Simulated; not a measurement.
# Splitting of the σ-bonding and σ-antibonding e_g levels at the R point of hypothetical cubic CsIrCl₃

## Problem

In a halide perovskite the metal e_g orbitals point at the anions, and their coupling to the anion p orbitals sets the width of the σ* band. This matters for iridium in CsIrCl₃: the formal count is Ir²⁺ with seven d electrons, so in the low-spin state one electron occupies that band.

The cell considered is a hypothetical ideal cubic perovskite (Pm-3m, five atoms), relaxed with PBE without spin polarisation. It need not correspond to a known phase. The data are the bond length and the parameters of a model with Ir d and Cl p orbitals, obtained by projection from computed bands. Energies are counted from the Fermi level.

| quantity | symbol | value | unit | origin |
| --- | --- | --- | --- | --- |
| metal-anion distance | $d$ | 2.493 | Å | from the cell |
| on-site level of the e_g orbitals, from the Fermi level | $\varepsilon_d$ | −0.9840 | eV | computed [1] |
| on-site level of the anion p orbital along the bond | $\varepsilon_{p\sigma}$ | −4.334 | eV | computed [1] |
| size of the hopping z² to p_z along z | $∣V_{pd\sigma}∣$ | 1.605 | eV | computed [1] |
| size of the hopping t₂g to p across the bond | $∣V_{pd\pi}∣$ | 0.7206 | eV | computed [1] |
| size of the hopping between bond-directed p orbitals of neighbouring anions | $t_{pp}$ | 0.4693 | eV | computed [1] |

[1] Computed: unnamed code, constrained RPA on PBE, plane waves, PAW.

1. Find the level of the e_g combination of anion p orbitals at R.
2. Find the bonding and antibonding e_g levels at R and their splitting, keeping only nearest-neighbour p-d hopping and the given p-p hopping.
3. Find the d weight of the antibonding state and the width of the σ* band from Γ to R.
4. Compare the σ and π hoppings, and find how the p-d hopping and the splitting respond to a small change of bond length.

## The p combination that meets the e_g orbital

At R the three bond-directed p Bloch states, one per axis, are coupled pairwise by $-4t_{pp}$. Their symmetric a₁g combination drops by $8t_{pp}$, and the two e_g combinations rise by $4t_{pp}$:

$$\varepsilon_p'=\varepsilon_{p\sigma}+4t_{pp}=-4.334+4\times0.4693=-2.457\ \text{eV}$$

## Two levels and one coupling

In the Slater-Koster scheme the z² orbital couples to p along z with $V_{pd\sigma}$, and to p along x and along y with $-V_{pd\sigma}/2$. The Bloch sum over the two anions on an axis multiplies each hopping by $2\sin(ka/2)$, where $a$ is the cubic lattice constant. At Γ the sines vanish and d and p decouple. At R each sine is one, and the squared coupling is

$$4V_{pd\sigma}^2\left(1+\tfrac14+\tfrac14\right)=6V_{pd\sigma}^2$$

What remains is a 2×2 problem:

$$E_\pm=\frac{\varepsilon_d+\varepsilon_p'}{2}\pm\rho,\qquad \rho=\sqrt{\delta^2+6V_{pd\sigma}^2},\qquad \delta=\frac{\varepsilon_d-\varepsilon_p'}{2}$$

With the numbers put in,

$$\delta=\frac{-0.9840+2.457}{2}=0.7365\ \text{eV}$$

$$\rho=\sqrt{0.7365^2+6\times1.605^2}=4.000\ \text{eV}$$

$$E_+=\frac{-0.9840-2.457}{2}+4.000=2.280\ \text{eV}$$

$$E_-=\frac{-0.9840-2.457}{2}-4.000=-5.720\ \text{eV}$$

$$E_+-E_-=2\times4.000=8.000\ \text{eV}$$

The hopping governs this result. An error of 0.1 eV in $V_{pd\sigma}$ moves the splitting by about 0.5 eV, while the same error in $\delta$ moves it by only about 0.04 eV.

## Covalency and band width

The upper eigenvector of the 2×2 problem has the d weight

$$w_d=\frac12\left(1+\frac{\delta}{\rho}\right)=\frac12\left(1+\frac{0.7365}{4.000}\right)=0.592$$

Without hopping the weight would be one; with equal levels it would be one half. The antibonding state is thus mostly d, but strongly covalent. The weight belongs to this choice of orbitals and energy window.

At Γ the model's σ* band sits at $\varepsilon_d$, so its width is

$$W_{\sigma^*}=E_+-\varepsilon_d=2.280+0.9840=3.264\ \text{eV}$$

## Hopping and bond length

The σ hopping is the larger one, since its lobes point along the bond:

$$\left|\frac{V_{pd\sigma}}{V_{pd\pi}}\right|=\frac{1.605}{0.7206}=2.23$$

For the scaling, Harrison's argument describes the d orbital by a muffin-tin orbital of intrinsic radius $r_d$, which enters the hopping as $r_d^{3/2}$. If the p orbital brings no length of its own, the energy can only be built as

$$V_{pd}\propto\frac{\hbar^2}{m}\,\frac{r_d^{3/2}}{d^{7/2}}$$

where $m$ is the electron mass. Shortening the bond by 1%, about 0.025 Å, therefore raises the hopping by about 3.5%. Because $\delta^2$ is small beside $6V_{pd\sigma}^2$, the splitting follows almost in proportion and grows by roughly 0.3 eV if the on-site levels and $t_{pp}$ are held fixed. This is a scaling estimate; it is not tested here by a second bond length.

| step | symbol | value | unit |
| --- | --- | --- | --- |
| level of the e_g combination of p orbitals at R | $\varepsilon_p'$ | −2.457 | eV |
| half the difference of the levels | $\delta$ | 0.7365 | eV |
| half the splitting | $\rho$ | 4.000 | eV |
| antibonding level | $E_+$ | 2.280 | eV |
| bonding level | $E_-$ | −5.720 | eV |
| splitting | $E_+ - E_-$ | 8.000 | eV |
| d weight of the antibonding state | $w_d$ | 0.592 | – |
| width of the σ* band from Γ, where it sits at ε_d, to R | $W_{\sigma^*}$ | 3.264 | eV |
| ratio of σ to π hopping | $∣V_{pd\sigma}/V_{pd\pi}∣$ | 2.23 | – |

## Comparison with the full bands

The reference values are Kohn-Sham levels solved directly in the calculation from which the parameters were projected. They test the truncation of the hopping, not the accuracy of PBE for this compound.

| quantity | estimate | reference | unit | estimate less reference |
| --- | --- | --- | --- | --- |
| antibonding e_g level at R, against the Kohn-Sham level solved directly | 2.280 | 3.165 (a) | eV | −0.885 |
| bonding e_g level at R | −5.720 | −5.854 (a) | eV | +0.13 |
| splitting | 8.000 | 9.019 (a) | eV | −1.02 (−11.3 %) |
| antibonding level at R less the e_g level at Γ | 3.264 | 4.163 (a) | eV | −0.899 (−22 %) |

(a) Full calculation, as in [1].

The model's splitting is too small by 11.3%. The bonding level looks much better than the antibonding one, but this is a cancellation. The two misses together show that the centre of the pair lies about 0.4 eV too low in the model, while half the splitting is about 0.5 eV too small. The errors add for the upper level and nearly cancel for the lower.

The low centre points to omitted hopping within the d set or within the p set: the sum of the two diagonal levels should be about 0.8 eV higher. In the full calculation, p-p hopping between parallel bonds raises the p level at R by about 0.3 eV, so it explains only part of the shift; the rest must come from other d-d and p-p terms. The Γ point does not rule out the d-d terms. The directly solved e_g level there lies only about 0.01 eV from $\varepsilon_d$, but contributions of different neighbour shells that cancel at Γ can add at R, where the nearest-neighbour d-d terms change sign. The d weight found above therefore belongs to the truncated model.

Level shifts of tenths of an eV cannot supply the missing splitting, because $\delta^2$ is small beside $6V_{pd\sigma}^2$. What is needed is a larger p-d coupling, equivalent to raising $V_{pd\sigma}$ by about 0.2 eV. The full calculation shows where it comes from: hopping from Ir to the next shell of anions, absent from the model, adds to the nearest-neighbour coupling at R by about this amount.

## Use and tolerable error

On a cubic sample, the two levels would indicate where to look in photoemission for the bonding state and in inverse photoemission for the antibonding one. A scan range with a margin of 1 eV or more beyond each estimate covers the truncation error, though not the difference between Kohn-Sham levels and measured excitation energies. Assigning features several eV apart can bear that error.

Strain design is more demanding: the response to a 1% bond change is smaller than the model's error in the splitting. The model can then serve only for changes between similar structures, where much of the truncation error may cancel. The ideal structure is a further limit, because a single e_g electron favours a distortion of the octahedra, and the non-magnetic constraint excludes any exchange splitting of the σ* band.

Measured cost of this study's runs, whether or not they are used above (PBE, CsIrCl3, 5 atoms, cutoff 420 eV), all on 4 threads of Arm Neoverse V1, shared host:

| run | k-mesh | screening k-mesh | wall time |
| --- | --- | --- | --- |
| cell relaxation | 4×4×4 | – | 4.9 s |
| SCF and constrained RPA | 6×6×6 | 4×4×4 | 7 min |
